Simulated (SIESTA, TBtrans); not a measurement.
**Green-function transport: 3 layers of MgO(001) between ordered CoFe, Fe at both faces (100) leads (relaxed at zero bias, lead layers held)**

Which level of theory is enough for the transmission of 3 layers of MgO(001) between ordered CoFe, Fe at both faces (100) leads (relaxed at zero bias, lead layers held)? The current runs along the third cell vector; the first and last atoms are layers of the leads.

Main program and level: SIESTA 5.4.2 and TBtrans 5.4.2; PBE, numerical atomic orbitals (DZP), PseudoDojo norm-conserving files converted to PSML; other levels are named step by step, in the first sound run; inputs show where later runs differ.

This is a report of a sequence of runs, with most program output left out.

## 1. The starting structure

The cell holds 23 atoms: 8 Co, 9 Fe, 3 O and 3 Mg. Its edges and angles: a = 2.857 Å, b = 2.857 Å, c = 31.516 Å, α = 90.0°, β = 90.0°, γ = 90.0°. Regions: left electrode layer, 6 atoms (3 Co and 3 Fe); scattering region, 11 atoms (2 Co, 3 Fe, 3 O and 3 Mg); right electrode layer, 6 atoms (3 Co and 3 Fe). The structure's axis is c.

## 2. Relaxation with the leads held

The cell was put together by a script, and a conductance hangs on how the channel binds, so the channel relaxes first, in a cell of fixed length. The input lists the atoms that are held; the electrode layers are among them, since they must match the electrode run.

Contents of RELAX.fdf:

```
SystemLabel RELAX
NumberOfAtoms 23
NumberOfSpecies 4
%block ChemicalSpeciesLabel
  1 27 Co
  2 26 Fe
  3 8 O
  4 12 Mg
%endblock ChemicalSpeciesLabel
LatticeConstant 1.0 Ang
%block LatticeVectors
  2.857000 0.000000 0.000000
  0.000000 2.857000 0.000000
  0.000000 0.000000 31.516000
%endblock LatticeVectors
AtomicCoordinatesFormat Ang
%block AtomicCoordinatesAndAtomicSpecies
  0.000000 0.000000 0.714250 1
  1.428500 1.428500 2.142750 2
  0.000000 0.000000 3.571250 1
  1.428500 1.428500 4.999750 2
  0.000000 0.000000 6.428250 1
  1.428500 1.428500 7.856750 2
  0.000000 0.000000 9.285250 1
  1.428500 1.428500 10.713750 2
  1.428500 1.428500 12.863750 3
  0.000000 0.000000 12.863750 4
  0.000000 0.000000 15.043750 3
  1.428500 1.428500 15.043750 4
  1.428500 1.428500 17.223750 3
  0.000000 0.000000 17.223750 4
  1.428500 1.428500 19.373750 2
  0.000000 0.000000 20.802250 1
  1.428500 1.428500 22.230750 2
  0.000000 0.000000 23.659250 1
  1.428500 1.428500 25.087750 2
  0.000000 0.000000 26.516250 1
  1.428500 1.428500 27.944750 2
  0.000000 0.000000 29.373250 1
  1.428500 1.428500 30.801750 2
%endblock AtomicCoordinatesAndAtomicSpecies
%block DM.InitSpin
  1 1.80
  2 2.60
  3 1.80
  4 2.60
  5 1.80
  6 2.60
  7 1.80
  8 2.60
  15 2.60
  16 1.80
  17 2.60
  18 1.80
  19 2.60
  20 1.80
  21 2.60
  22 1.80
  23 2.60
%endblock DM.InitSpin
XC.Functional GGA
XC.Authors PBE
PAO.BasisSize DZP
PAO.EnergyShift 0.01 Ry
PAO.SplitNorm 0.15
Mesh.Cutoff 200 Ry
ElectronicTemperature 1200 K
Spin polarized
MaxSCFIterations 100
SCF.MustConverge false
SCF.DM.Tolerance 0.001
SCF.H.Tolerance 0.01 eV
SCF.Mixer.Method Pulay
SCF.Mixer.Weight 0.1
SCF.Mixer.History 8
WriteMullikenPop 1
%block kgrid.MonkhorstPack
  4 0 0 0.0
  0 4 0 0.0
  0 0 1 0.0
%endblock kgrid.MonkhorstPack
Diag.ParallelOverK true
MD.TypeOfRun Broyden
MD.Steps 14
MD.MaxForceTol 0.1 eV/Ang
MD.MaxDispl 0.15 Ang
Geometry.Must.Converge false
WriteForces true
WriteMDXmol true
%block Geometry.Constraints
  atom [1 -- 6]
  atom [18 -- 23]
%endblock Geometry.Constraints
```

Started as:

```console
$ OMP_NUM_THREADS=1 mpirun -n 4 siesta RELAX.fdf > relax.out
```

Elapsed: 5.8 min, on 4 MPI ranks of Arm Neoverse V2, shared host; peak memory 1.1 GiB.

The steps of the relaxation:

```
step  energy less that of the first step (eV)
   1                                   0.0000
   2                                  -0.0613
   3                                  -0.1026
   4                                  -0.1175
   5                                  -0.1205
   6                                  -0.1232
```

The atoms that moved most (Å):

```
atom     dx     dy      dz  length
Fe15  0.000  0.000   0.094   0.094
 Fe8  0.000  0.000  -0.082   0.082
Mg14  0.000  0.000   0.055   0.055
Mg10  0.000  0.000  -0.032   0.032
Fe17  0.000  0.000   0.017   0.017
Mg12  0.000  0.000   0.012   0.012
  O9  0.000  0.000   0.007   0.007
 Co7  0.000  0.000   0.007   0.007
```

The relaxed structure:

```cif
data_structure
_symmetry_space_group_name_H-M 'P 1'
_symmetry_Int_Tables_number 1
_cell_length_a 2.8570
_cell_length_b 2.8570
_cell_length_c 31.5160
_cell_angle_alpha 90.000
_cell_angle_beta 90.000
_cell_angle_gamma 90.000
_cell_volume 257.25
loop_
_atom_site_label
_atom_site_type_symbol
_atom_site_fract_x
_atom_site_fract_y
_atom_site_fract_z
_atom_site_occupancy
Co1 Co 0.00000 0.00000 0.02266 1
Fe2 Fe 0.50000 0.50000 0.06799 1
Co3 Co 0.00000 0.00000 0.11332 1
Fe4 Fe 0.50000 0.50000 0.15864 1
Co5 Co 0.00000 0.00000 0.20397 1
Fe6 Fe 0.50000 0.50000 0.24929 1
Co7 Co 0.00000 0.00000 0.29483 1
Fe8 Fe 0.50000 0.50000 0.33735 1
O9 O 0.50000 0.50000 0.40840 1
Mg10 Mg 0.00000 0.00000 0.40714 1
O11 O 0.00000 0.00000 0.47737 1
Mg12 Mg 0.50000 0.50000 0.47772 1
O13 O 0.50000 0.50000 0.54651 1
Mg14 Mg 0.00000 0.00000 0.54825 1
Fe15 Fe 0.50000 0.50000 0.61770 1
Co16 Co 0.00000 0.00000 0.65991 1
Fe17 Fe 0.50000 0.50000 0.70593 1
Co18 Co 0.00000 0.00000 0.75071 1
Fe19 Fe 0.50000 0.50000 0.79603 1
Co20 Co 0.00000 0.00000 0.84136 1
Fe21 Fe 0.50000 0.50000 0.88668 1
Co22 Co 0.00000 0.00000 0.93201 1
Fe23 Fe 0.50000 0.50000 0.97734 1
```

This step gave:

```
free energy                            : -70195.9561 eV
Fermi energy                           : -3.906 eV
orbitals                               : 389
largest force component on a free atom : 0.09069 eV/Å
geometry steps                         : 7
```

Mulliken moment by atom:

```
atom  Mulliken moment (μB)
 Co1                  1.77
 Fe2                  2.98
 Co3                  1.78
 Fe4                  2.99
 Co5                  1.78
 Fe6                  2.98
 Co7                  1.79
 Fe8                  3.04
  O9                  0.03
Mg10                 -0.06
 O11                  0.00
Mg12                  0.01
 O13                  0.03
Mg14                 -0.06
Fe15                  3.04
Co16                  1.79
Fe17                  2.98
Co18                  1.78
Fe19                  2.99
Co20                  1.78
Fe21                  2.98
Co22                  1.77
Fe23                  2.98
```

The path lists 6 of the run's 7 geometries; the energy of the last one is missing from the table. From the first geometry to the last the energy changes by -0.126 eV.

## 3. Bulk run of the lead

This step: PBE, numerical atomic orbitals (DZP), PseudoDojo norm-conserving files converted to PSML; periodic bulk run (SIESTA 5.4.2).

System of this step: principal layer of the lead. The cell holds 6 atoms: 3 Co and 3 Fe. Cell: a = 2.857 Å, b = 2.857 Å, c = 8.571 Å, α = 90.0°, β = 90.0°, γ = 90.0°. The structure's axis is c.

The half-infinite leads enter through self-energies, which come from the Hamiltonian of one bulk principal layer. This run also gives the lead's Fermi level, to which the junction is matched.

Contents of ELEC.fdf:

```
SystemLabel ELEC
NumberOfAtoms 6
NumberOfSpecies 4
%block ChemicalSpeciesLabel
  1 27 Co
  2 26 Fe
  3 8 O
  4 12 Mg
%endblock ChemicalSpeciesLabel
LatticeConstant 1.0 Ang
%block LatticeVectors
  2.857000 0.000000 0.000000
  0.000000 2.857000 0.000000
  0.000000 0.000000 8.571000
%endblock LatticeVectors
AtomicCoordinatesFormat Ang
%block AtomicCoordinatesAndAtomicSpecies
  0.000000 0.000000 0.714250 1
  1.428500 1.428500 2.142750 2
  0.000000 0.000000 3.571250 1
  1.428500 1.428500 4.999750 2
  0.000000 0.000000 6.428250 1
  1.428500 1.428500 7.856750 2
%endblock AtomicCoordinatesAndAtomicSpecies
%block DM.InitSpin
  1 1.80
  2 2.60
  3 1.80
  4 2.60
  5 1.80
  6 2.60
%endblock DM.InitSpin
XC.Functional GGA
XC.Authors PBE
PAO.BasisSize DZP
PAO.EnergyShift 0.01 Ry
PAO.SplitNorm 0.15
Mesh.Cutoff 300 Ry
ElectronicTemperature 300 K
Spin polarized
MaxSCFIterations 200
SCF.MustConverge true
SCF.DM.Tolerance 0.0001
SCF.H.Tolerance 0.001 eV
SCF.Mixer.Method Pulay
SCF.Mixer.Weight 0.05
SCF.Mixer.History 10
WriteMullikenPop 1
%block kgrid.MonkhorstPack
  10 0 0 0.0
  0 10 0 0.0
  0 0 12 0.0
%endblock kgrid.MonkhorstPack
Diag.ParallelOverK true
TS.HS.Save true
TS.DE.Save true
```

Started as:

```console
$ OMP_NUM_THREADS=1 mpirun -n 4 siesta ELEC.fdf > periodic.lead.out
```

Elapsed: 58 s, on 4 MPI ranks; peak memory 0.82 GiB.

Numbers from this step:

| Property | Result |
| --- | --- |
| free energy | -22719.1618 eV |
| Fermi energy | -3.780 eV |
| orbitals | 114 |
| largest coupling past the next principal layer | 0 eV |

Mulliken moment by atom:

```
atom  Mulliken moment (μB)
 Co1                  1.74
 Fe2                  2.92
 Co3                  1.74
 Fe4                  2.92
 Co5                  1.74
 Fe6                  2.92
```

SIESTA lists orbital radii in bohr. The longest on the lead's atoms, 6.58 bohr, is 3.48 Å, so two such orbitals overlap up to 6.96 Å; the nearest atoms of layers two apart are 10.20 Å apart. The projectors of the pseudopotentials let the Hamiltonian reach a little farther than the overlap.

The open system couples each principal layer to its neighbours alone. The stored Hamiltonian has no element past the next layer.

## 4. The junction at zero bias, case PBE, DZP, periodic

This step: PBE, numerical atomic orbitals (DZP), PseudoDojo norm-conserving files converted to PSML; periodic run of the junction (SIESTA 5.4.2).

System of this step: 3 layers of MgO(001) between ordered CoFe, Fe at both faces (100) leads as built, then relaxed. The cell holds 23 atoms: 8 Co, 9 Fe, 3 O and 3 Mg. Cell: a = 2.857 Å, b = 2.857 Å, c = 31.516 Å, α = 90.0°, β = 90.0°, γ = 90.0°. Regions: left electrode layer, 6 atoms (3 Co and 3 Fe); scattering region, 11 atoms (2 Co, 3 Fe, 3 O and 3 Mg); right electrode layer, 6 atoms (3 Co and 3 Fe). The structure's axis is c.

The junction runs as a periodic cell, and its Hamiltonian is saved for the transmission.

Contents of DEV.fdf:

```
SystemLabel DEV
NumberOfAtoms 23
NumberOfSpecies 4
%block ChemicalSpeciesLabel
  1 27 Co
  2 26 Fe
  3 8 O
  4 12 Mg
%endblock ChemicalSpeciesLabel
LatticeConstant 1.0 Ang
%block LatticeVectors
  2.857000 0.000000 0.000000
  0.000000 2.857000 0.000000
  0.000000 0.000000 31.516000
%endblock LatticeVectors
AtomicCoordinatesFormat Ang
%block AtomicCoordinatesAndAtomicSpecies
  0.000000 0.000000 0.714250 1
  1.428500 1.428500 2.142750 2
  0.000000 0.000000 3.571250 1
  1.428500 1.428500 4.999750 2
  0.000000 0.000000 6.428250 1
  1.428500 1.428500 7.856750 2
  0.000000 0.000000 9.292008 1
  1.428500 1.428500 10.632055 2
  1.428500 1.428500 12.871188 3
  0.000000 0.000000 12.831297 4
  0.000000 -0.000000 15.044716 3
  1.428500 1.428500 15.055730 4
  1.428500 1.428500 17.223700 3
  -0.000000 0.000000 17.278653 4
  1.428500 1.428500 19.467324 2
  -0.000000 0.000000 20.797807 1
  1.428500 1.428500 22.248066 2
  0.000000 0.000000 23.659250 1
  1.428500 1.428500 25.087750 2
  0.000000 0.000000 26.516250 1
  1.428500 1.428500 27.944750 2
  0.000000 0.000000 29.373250 1
  1.428500 1.428500 30.801750 2
%endblock AtomicCoordinatesAndAtomicSpecies
%block DM.InitSpin
  1 1.80
  2 2.60
  3 1.80
  4 2.60
  5 1.80
  6 2.60
  7 1.80
  8 2.60
  15 2.60
  16 1.80
  17 2.60
  18 1.80
  19 2.60
  20 1.80
  21 2.60
  22 1.80
  23 2.60
%endblock DM.InitSpin
XC.Functional GGA
XC.Authors PBE
PAO.BasisSize DZP
PAO.EnergyShift 0.01 Ry
PAO.SplitNorm 0.15
Mesh.Cutoff 300 Ry
ElectronicTemperature 300 K
Spin polarized
MaxSCFIterations 200
SCF.MustConverge true
SCF.DM.Tolerance 0.0001
SCF.H.Tolerance 0.001 eV
SCF.Mixer.Method Pulay
SCF.Mixer.Weight 0.05
SCF.Mixer.History 10
WriteMullikenPop 1
%block kgrid.MonkhorstPack
  10 0 0 0.0
  0 10 0 0.0
  0 0 2 0.0
%endblock kgrid.MonkhorstPack
%block TS.Elecs
  Left
  Right
%endblock TS.Elecs
%block TS.Elec.Left
  HS ELEC.TSHS
  DM-init bulk
  chemical-potential Left
  semi-inf-direction -A3
  electrode-position 1
  bulk true
  Eta 0.0001 eV
  Out-of-core true
  tbt.Out-of-core false
%endblock TS.Elec.Left
%block TS.Elec.Right
  HS ELEC.TSHS
  DM-init bulk
  chemical-potential Right
  semi-inf-direction +A3
  electrode-position end -1
  bulk true
  Eta 0.0001 eV
  Out-of-core true
  tbt.Out-of-core false
%endblock TS.Elec.Right
%block TS.ChemPots
  Left
  Right
%endblock TS.ChemPots
%block TS.ChemPot.Left
  mu V/2
  contour.eq
    begin
      C-Left
      T-Left
    end
%endblock TS.ChemPot.Left
%block TS.Contour.C-Left
  part circle
  from -120.0 eV + V/2 to -10 kT + V/2
  points 40
  method g-legendre
%endblock TS.Contour.C-Left
%block TS.Contour.T-Left
  part tail
  from prev to inf
  points 10
  method g-fermi
%endblock TS.Contour.T-Left
%block TS.ChemPot.Right
  mu -V/2
  contour.eq
    begin
      C-Right
      T-Right
    end
%endblock TS.ChemPot.Right
%block TS.Contour.C-Right
  part circle
  from -120.0 eV - V/2 to -10 kT - V/2
  points 40
  method g-legendre
%endblock TS.Contour.C-Right
%block TS.Contour.T-Right
  part tail
  from prev to inf
  points 10
  method g-fermi
%endblock TS.Contour.T-Right
TS.Elecs.Neglect.Principal true
TS.Contours.Eq.Pole 2.5 eV
%block TS.Contours.nEq
  neq
%endblock TS.Contours.nEq
%block TS.Contour.nEq.neq
  part line
  from -|V|/2 - 5 kT to |V|/2 + 5 kT
  delta 0.02 eV
  method mid-rule
%endblock TS.Contour.nEq.neq
Diag.ParallelOverK true
SaveElectrostaticPotential true
DM.UseSaveDM true
SolutionMethod diagon
TS.HS.Save true
```

Started as:

```console
$ OMP_NUM_THREADS=1 mpirun -n 4 siesta DEV.fdf > periodic.scf0.out
```

Run time: 8.7 min. Hardware: 4 MPI ranks; peak memory 1.2 GiB.

Numbers from this step:

```
free energy  : -70196.0986 eV
Fermi energy : -3.770 eV
orbitals     : 389
```

Mulliken moment by atom:

```
atom  Mulliken moment (μB)
 Co1                  1.73
 Fe2                  2.92
 Co3                  1.73
 Fe4                  2.92
 Co5                  1.73
 Fe6                  2.90
 Co7                  1.73
 Fe8                  2.98
  O9                  0.03
Mg10                 -0.06
 O11                  0.00
Mg12                  0.01
 O13                  0.03
Mg14                 -0.06
Fe15                  2.97
Co16                  1.73
Fe17                  2.89
Co18                  1.73
Fe19                  2.92
Co20                  1.73
Fe21                  2.92
Co22                  1.73
Fe23                  2.92
```

This run is periodic; the leads' self-energies come in only at the next step.

(Part 1 of 2 ends here.)

[Logs are printed without paths, hosts, clocks, repeated set-up lines and the standing remarks that a program may print on its own settings, such as how far it seeks lower states.]

[Hosts, paths, dates, database ids (printed as entryN), source tags and the programs' standing remarks are cut or masked in the printed files.]
